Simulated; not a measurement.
# Na3Sc (built on the sites of a database entry of LuTl3): vibrational entropy S against temperature, fitted and tested on a withheld row

System: Na3Sc (built on the sites of a database entry of LuTl3), 1 Sc and 3 Na in the cell, space group Pm-3m. Cell as run: a = 4.978, b = 4.978, c = 4.978 Å, angles 90.0, 90.0, 90.0°, 4 atoms. From the study “Lattice dynamics of Na3Sc (built on the sites of a database entry of LuTl3)”.

Method: DFT PBEsol, scalar-relativistic, plane waves, PAW. Settings shared by all rows: cutoff 420 eV, 8×8×8 k-mesh, 2×2×2 q-mesh, Methfessel-Paxton occupations, smearing width 0.15 eV. The program's warnings: eigensolver not converged. A phonon run warned that its eigensolver left some bands unconverged in a pass. The starting cell was built on a prototype and not taken from a measurement, so the phase need not exist. These are harmonic frequencies at zero temperature: anharmonic shifts, linewidths and thermal expansion are left out.

Harmonic thermodynamic functions per atom, from the density of states. Interpolated from a 2×2×2 q mesh.

Computed values, one withheld:

| temperature (K) | vibrational entropy S (J/mol-atom/K) |
| --- | --- |
| 0 | 0.00 |
| 50 | 6.99 |
| 100 | 18.14 |
| 200 | 33.38 |
| 300 | ? |
| 400 | 50.10 |
| 500 | 55.60 |
| 600 | 60.11 |
| 700 | 63.93 |
| 800 | 67.25 |
| 900 | 70.18 |
| 1000 | 72.80 |

Fit the rows given and predict the vibrational entropy S at temperature = 300 K.

**Law.** At high temperature the harmonic entropy is S = 3R [ln(T/θ₀) + 1] + b/T², with kθ₀ the geometric mean of ħω, so S − 3R ln T is a straight line in 1/T² (3R = 24.943 J/(mol K), T in K). Only rows from 300 K up are used. In symbols, S − 3R ln T = c0 + c1 (10⁴/T²), with vibrational entropy S in J/mol-atom/K.

**Fit.** Least squares on 7 rows: the means are 0.026951 for 10⁴/T² and -99.4533 for S − 3R ln T; the sums about the means are Sxx = 0.00210642 and Sxy = 0.0062609. So c1 = Sxy/Sxx = 2.9723 and c0 = -99.4533 − c1 × 0.026951 = -99.5334.

| temperature (K) | 10⁴/T² | S − 3R ln T | computed | fit | computed − fit |
| --- | --- | --- | --- | --- | --- |
| 400 | 0.0625 | -99.3475 | 50.10 | 50.100 | 0.000 |
| 500 | 0.04 | -99.4135 | 55.60 | 55.599 | 0.001 |
| 600 | 0.027778 | -99.4512 | 60.11 | 60.110 | 0.000 |
| 700 | 0.020408 | -99.4762 | 63.93 | 63.933 | -0.003 |
| 800 | 0.015625 | -99.4869 | 67.25 | 67.250 | 0.000 |
| 900 | 0.012346 | -99.4949 | 70.18 | 70.178 | 0.002 |
| 1000 | 0.01 | -99.5029 | 72.80 | 72.799 | 0.001 |

The intercept is 3R (1 − ln θ₀), so θ₀ = exp(1 − c0/3R) = 147 K, or 102 cm⁻¹.

**Prediction.** At temperature = 300 K, 10⁴/T² = 0.11111, the fit gives S − 3R ln T = -99.2031, so the law predicts 43.069 J/mol-atom/K. The computed value is 43.08 J/mol-atom/K, 0.011 above the prediction (under 0.1 % of it). The row lies beyond the fitted rows, so this is an extrapolation.

The run (DFPT phonons, PBEsol, Na3Sc, 4 atoms, k-mesh 8×8×8, cutoff 420 eV, q-mesh 2×2×2) took 97 s on 8 threads of Arm Neoverse V1, shared host.

[Hosts, paths, dates, database ids (printed as entryN), source tags and the programs' standing remarks are cut or masked in the printed files.]
